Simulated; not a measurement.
# Simulated STM of Ni monolayer on Al(100), started ferromagnetic, part 3 of 5

Aim: Tersoff-Hamann images and vacuum spectra of Ni monolayer on Al(100), started ferromagnetic.

Plane-wave DFT, PBE, built-in PAW (the session's first sound run).

So far, work function, upper face (eV): step 2 (relaxation) 4.27.

## (3) Images and spectra (continued)

Level of this step: plane-wave DFT, PBE, built-in PAW; Tersoff-Hamann images.

Density over a1 and a2. Constant height 4 Å over the top atom, sample bias -0.3 V.

Ten even steps from '_' (3.45 × 1e-6 e/Å³) to '@' (4.08 × 1e-6 e/Å³), each cell a mean:
```
@@@@@@%%%%##**++==--::....__________....::--==++**##%%%%@@@@
@@@@%%%%####**++==--::::....______....::::--==++**####%%%%@@
%%%%%%####****++==----::::..........::::----==++****####%%%%
####********++++====------::::::::::------====++++********##
++++++++++++++++==============================++++++++++++++
================++++++++++++++++++++++++++++++==============
------------====++++++******************++++++====----------
....::::::--====++++**########%%########**++++====--::::::..
____....::::--==++**####%%%%@@@@@@%%%%####**++==--::::....__
______....::--==++**##%%%%@@@@@@@@@@%%%%##**++==--::....____
________..::--==++**##%%@@@@@@@@@@@@@@%%##**++==--::..______
______....::--==++**##%%%%@@@@@@@@@@%%%%##**++==--::....____
____....::::--==++**####%%%%@@@@@@%%%%####**++==--::::....__
......::::----==++****####%%%%%%%%%%####****++==----::::....
::::::------====++++********######********++++====------::::
================++++++++++++++++++++++++++++++==============
++++++++++++++++==============================++++++++++++++
**********++++++====----------------------====++++++********
%%########**++++====--::::::......::::::--====++++**########
@@@@%%%%####**++==--::::....______....::::--==++**####%%%%@@
@@@@@@%%%%##**++==--::....__________....::--==++**##%%%%@@@@
@@@@@@@@%%##**++==--::..______________..::--==++**##%%@@@@@@
```
Columns: a1 from 0 to 0.967; rows upwards: a2 from 0 to 0.967.

The local density of states 4 A over the top atom by energy, zero at the Fermi level; values in e/(Å³ eV):

| energy (eV) | mean over the cell | over the first top atom | over the second top atom | over Ni (atom 9) | over Al (atom 7) |
| --- | --- | --- | --- | --- | --- |
| -1.90 | 8.5e-7 | 4.5e-7 | 4.5e-7 | 4.5e-7 | 1.3e-6 |
| -1.70 | 4.1e-6 | 3.4e-6 | 3.4e-6 | 3.4e-6 | 4.8e-6 |
| -1.50 | 3.4e-5 | 3.3e-5 | 3.3e-5 | 3.3e-5 | 3.5e-5 |
| -1.30 | 3.7e-5 | 3.9e-5 | 3.9e-5 | 3.9e-5 | 3.6e-5 |
| -1.10 | 2.1e-5 | 2.2e-5 | 2.2e-5 | 2.2e-5 | 1.9e-5 |
| -0.90 | 1.3e-5 | 1.4e-5 | 1.4e-5 | 1.4e-5 | 1.2e-5 |
| -0.70 | 1.3e-5 | 1.4e-5 | 1.4e-5 | 1.4e-5 | 1.1e-5 |
| -0.50 | 1.1e-5 | 1.3e-5 | 1.3e-5 | 1.3e-5 | 9.5e-6 |
| -0.30 | 8.1e-6 | 8.9e-6 | 8.9e-6 | 8.9e-6 | 7.4e-6 |
| -0.10 | 1.4e-5 | 1.4e-5 | 1.4e-5 | 1.4e-5 | 1.3e-5 |
| 0.10 | 1.7e-4 | 1.8e-4 | 1.8e-4 | 1.8e-4 | 1.7e-4 |
| 0.30 | 6.9e-5 | 7.1e-5 | 7.1e-5 | 7.1e-5 | 6.7e-5 |
| 0.50 | 1.5e-4 | 1.5e-4 | 1.5e-4 | 1.5e-4 | 1.4e-4 |
| 0.70 | 1.4e-4 | 1.5e-4 | 1.5e-4 | 1.5e-4 | 1.4e-4 |
| 0.90 | 1.2e-4 | 1.2e-4 | 1.2e-4 | 1.2e-4 | 1.2e-4 |
| 1.10 | 8.5e-5 | 8.8e-5 | 8.8e-5 | 8.8e-5 | 8.3e-5 |
| 1.30 | 1.5e-4 | 1.5e-4 | 1.5e-4 | 1.5e-4 | 1.4e-4 |
| 1.50 | 1.4e-4 | 1.5e-4 | 1.5e-4 | 1.5e-4 | 1.3e-4 |
| 1.70 | 2.0e-5 | 2.5e-5 | 2.5e-5 | 2.5e-5 | 1.5e-5 |
| 1.90 | 7.5e-5 | 7.9e-5 | 7.9e-5 | 7.9e-5 | 7.0e-5 |

Table of spin polarisation of the vacuum states at 4 A by energy, zero at the Fermi level:

| energy (eV) | mean over the cell | over the first top atom | over the second top atom | over Ni (atom 9) | over Al (atom 7) |
| --- | --- | --- | --- | --- | --- |
| -1.90 | 1.3e-6 | 3.3e-6 | 3.3e-6 | 3.3e-6 | 8.5e-7 |
| -1.70 | 2.2e-6 | 4.2e-6 | 4.2e-6 | 4.2e-6 | 1.1e-6 |
| -1.50 | 2.8e-6 | 3.2e-6 | 3.2e-6 | 3.2e-6 | 2.3e-6 |
| -1.30 | 3.6e-6 | 4.1e-6 | 4.1e-6 | 4.1e-6 | 3.1e-6 |
| -1.10 | 2.7e-6 | 2.9e-6 | 2.9e-6 | 2.9e-6 | 2.3e-6 |
| -0.90 | 2.5e-6 | 2.3e-6 | 2.3e-6 | 2.3e-6 | 2.7e-6 |
| -0.70 | 3.3e-6 | 3.7e-6 | 3.7e-6 | 3.7e-6 | 2.9e-6 |
| -0.50 | 1.6e-6 | 1.6e-6 | 1.6e-6 | 1.6e-6 | 1.7e-6 |
| -0.30 | 2.2e-6 | 2.9e-6 | 2.9e-6 | 2.9e-6 | 1.8e-6 |
| -0.10 | 2.1e-6 | 2.6e-6 | 2.6e-6 | 2.6e-6 | 1.6e-6 |
| 0.10 | -1.1e-6 | -3.6e-6 | -3.6e-6 | -3.6e-6 | 1.1e-6 |
| 0.30 | 1.3e-6 | 1.2e-6 | 1.2e-6 | 1.2e-6 | 1.3e-6 |
| 0.50 | 3.0e-6 | 2.8e-6 | 2.8e-6 | 2.8e-6 | 3.2e-6 |
| 0.70 | 4.6e-6 | 5.6e-6 | 5.6e-6 | 5.6e-6 | 3.7e-6 |
| 0.90 | -2.8e-7 | -1.0e-6 | -1.0e-6 | -1.0e-6 | 6.4e-7 |
| 1.10 | 4.9e-7 | 5.7e-8 | 5.7e-8 | 5.7e-8 | 8.3e-7 |
| 1.30 | -3.6e-7 | -5.8e-7 | -5.8e-7 | -5.8e-7 | -1.4e-8 |
| 1.50 | 1.1e-6 | 1.3e-6 | 1.3e-6 | 1.3e-6 | 1.1e-6 |
| 1.70 | 2.8e-6 | 3.6e-6 | 3.6e-6 | 3.6e-6 | 2.5e-6 |
| 1.90 | 9.3e-7 | 1.3e-6 | 1.3e-6 | 1.3e-6 | 8.6e-7 |

States from 0 to 2 eV. Planar mean of the window's density against height over the top atom:

| height over the top atom (Å) | planar mean of the window's density (e/Å³) |
| --- | --- |
| 1.50 | 0.0194 |
| 1.75 | 0.0134 |
| 2.00 | 0.00892 |
| 2.25 | 0.00584 |
| 2.50 | 0.00378 |
| 2.75 | 0.00242 |
| 3.00 | 0.00153 |
| 3.25 | 9.6e-4 |
| 3.50 | 5.9e-4 |
| 3.75 | 3.7e-4 |
| 4.00 | 2.2e-4 |
| 4.25 | 1.4e-4 |
| 4.50 | 8.2e-5 |
| 4.75 | 4.9e-5 |
| 5.00 | 3.0e-5 |
| 5.25 | 1.8e-5 |
| 5.50 | 1.1e-5 |
| 5.75 | 6.3e-6 |
| 6.00 | 3.7e-6 |
| 6.25 | 2.2e-6 |
| 6.50 | 1.3e-6 |
| 6.75 | 7.8e-7 |
| 7.00 | 4.6e-7 |
| 7.25 | 2.7e-7 |

Projected DOS per atom over height of the atomic layer and energy from the Fermi level. Layers: Al2 Al2 Al2 Al2 Ni2 from below.

Values in states/eV, 22 rows by 5 columns, each cell a mean:
```
0.5 0.5 0.4 0.4 0.3
0.6 0.6 0.5 0.4 0.2
0.6 0.5 0.5 0.4 0.3
0.6 0.5 0.5 0.4 0.3
0.5 0.4 0.4 0.3 0.2
0.4 0.4 0.4 0.3 0.3
0.5 0.4 0.4 0.4 0.3
0.5 0.4 0.4 0.4 0.4
0.5 0.4 0.4 0.5 0.5
0.6 0.4 0.4 0.4 0.6
0.5 0.4 0.4 0.3 0.9
0.5 0.4 0.4 0.3 1.9
0.5 0.4 0.4 0.3 8.1
0.3 0.3 0.3 0.2 4.7
0.5 0.4 0.4 0.1 1.9
0.5 0.4 0.4 0.4 2.5
0.5 0.3 0.4 0.5 1.2
0.4 0.4 0.4 0.5 0.7
0.3 0.3 0.3 0.5 0.4
0.3 0.3 0.3 0.5 0.3
0.3 0.3 0.3 0.4 0.2
0.3 0.3 0.3 0.4 0.2
```
Columns: height of the atomic layer (Å) from 8.5 to 16.0 (not evenly spaced); rows upwards: energy from the Fermi level (eV) from -4.97 to 3.92.

Band density in the ca plane at fractional y = 0.000, with atoms of Al and Ni within 0.2 Å of it.

Values in Å⁻³, 6 rows by 16 columns, each cell a mean:
```
0.01 0.00 0.01 0.01 0.01 0.00 0.01 0.00 0.09 0.04 0.00 0.00 0.00 0.00 0.00 0.00
0.01 0.01 0.01 0.01 0.01 0.01 0.01 0.00 0.00 0.00 0.00 0.00 0.00 0.00 0.00 0.00
0.00 0.00 0.01 0.00 0.01 0.01 0.01 0.00 0.00 0.00 0.00 0.00 0.00 0.00 0.00 0.00
0.00 0.01 0.01 0.01 0.01 0.01 0.01 0.00 0.00 0.00 0.00 0.00 0.00 0.00 0.00 0.00
0.01 0.01 0.01 0.01 0.01 0.01 0.01 0.00 0.01 0.01 0.00 0.00 0.00 0.00 0.00 0.00
0.01 0.00 0.01 0.01 0.01 0.00 0.01 0.00 0.18 0.07 0.00 0.00 0.00 0.00 0.00 0.00
```
Columns run along c (16.0 Å, from fractional 0.29 to 0.93 of the cell), rows up along a (4.0 Å). Atoms in or near the plane, at fractional coordinates: Al at (0.34, 0.00), Al at (0.42, 0.50), Al at (0.50, 0.00), Al at (0.59, 0.50), Ni at (0.64, 0.00).

Band density in the ca plane at fractional y = 0.000, with atoms of Al and Ni within 0.2 Å of it.

Values in Å⁻³, 6 rows by 16 columns, each cell a mean:
```
0.0 0.0 0.0 0.0 0.0 0.0 0.0 0.0 0.7 0.3 0.0 0.0 0.0 0.0 0.0 0.0
0.0 0.0 0.0 0.0 0.0 0.0 0.0 0.0 0.0 0.0 0.0 0.0 0.0 0.0 0.0 0.0
0.0 0.0 0.0 0.0 0.0 0.0 0.0 0.0 0.0 0.0 0.0 0.0 0.0 0.0 0.0 0.0
0.0 0.0 0.0 0.0 0.0 0.0 0.0 0.0 0.0 0.0 0.0 0.0 0.0 0.0 0.0 0.0
0.0 0.0 0.0 0.0 0.0 0.0 0.0 0.0 0.1 0.0 0.0 0.0 0.0 0.0 0.0 0.0
0.0 0.0 0.0 0.0 0.0 0.0 0.0 0.0 1.3 0.5 0.0 0.0 0.0 0.0 0.0 0.0
```
Columns run along c (16.0 Å, from fractional 0.29 to 0.93 of the cell), rows up along a (4.0 Å). Atoms in or near the plane, at fractional coordinates: Al at (0.34, 0.00), Al at (0.42, 0.50), Al at (0.50, 0.00), Al at (0.59, 0.50), Ni at (0.64, 0.00).

Band density in the ca plane at fractional y = 0.000, with atoms of Al and Ni within 0.2 Å of it.

Values in units of 1e0 Å⁻³, 6 rows by 16 columns, each cell a mean:
```
0.1 0.0 0.0 0.0 0.0 0.0 0.0 0.1 3.3 1.3 0.0 0.0 0.0 0.0 0.0 0.0
0.0 0.0 0.1 0.0 0.0 0.0 0.1 0.0 0.1 0.1 0.0 0.0 0.0 0.0 0.0 0.0
0.0 0.0 0.0 0.0 0.0 0.0 0.1 0.0 0.0 0.0 0.0 0.0 0.0 0.0 0.0 0.0
0.0 0.0 0.0 0.0 0.0 0.0 0.1 0.0 0.0 0.0 0.0 0.0 0.0 0.0 0.0 0.0
0.0 0.1 0.1 0.0 0.0 0.1 0.1 0.1 0.3 0.2 0.0 0.0 0.0 0.0 0.0 0.0
0.1 0.0 0.0 0.0 0.0 0.0 0.0 0.1 6.1 2.3 0.0 0.0 0.0 0.0 0.0 0.0
```
Columns run along c (16.0 Å, from fractional 0.29 to 0.93 of the cell), rows up along a (4.0 Å). Atoms in or near the plane, at fractional coordinates: Al at (0.34, 0.00), Al at (0.42, 0.50), Al at (0.50, 0.00), Al at (0.59, 0.50), Ni at (0.64, 0.00).

By hand: a state at energy E under a flat barrier decays with κ = 0.512 √(barrier in eV) Å⁻¹. For the window at +0.3 V the mean barrier is 4.24 − (+0.15) = 4.09 eV, so κ = 1.04 Å⁻¹ for states at the zone centre; the fit gives 1.00 Å⁻¹. It is smaller, as where the barrier has not reached its full height so near the surface.

Over the biases and setpoints the corrugation runs from 0.024 to 0.32 Å.

Measured cost of this study's runs, whether or not they are used above (Al4Ni, 10 atoms, cutoff 420 eV), all on 4 threads of Arm Neoverse V2, shared host:

| run | level | k-mesh | wall time |
| --- | --- | --- | --- |
| relaxation of atoms | PBE, spin-polarised | 7×7×1 | 66 s |
| SCF and DOS | PBE, spin-polarised | 16×16×1 | 74 s |
| SCF | LDA, spin-polarised | 16×16×1 | 73 s |
| SCF | RPBE, spin-polarised | 16×16×1 | 69 s |
| SCF (altered settings) | PBE, spin-polarised | 4×4×1 | 9.5 s |

[end of part 3 of 5]

[Logs are printed without paths, hosts, clocks, repeated set-up lines and the standing remarks that a program may print on its own settings, such as how far it seeks lower states.]

[Hosts, paths, dates, database ids (printed as entryN), source tags and the programs' standing remarks are cut or masked in the printed files.]
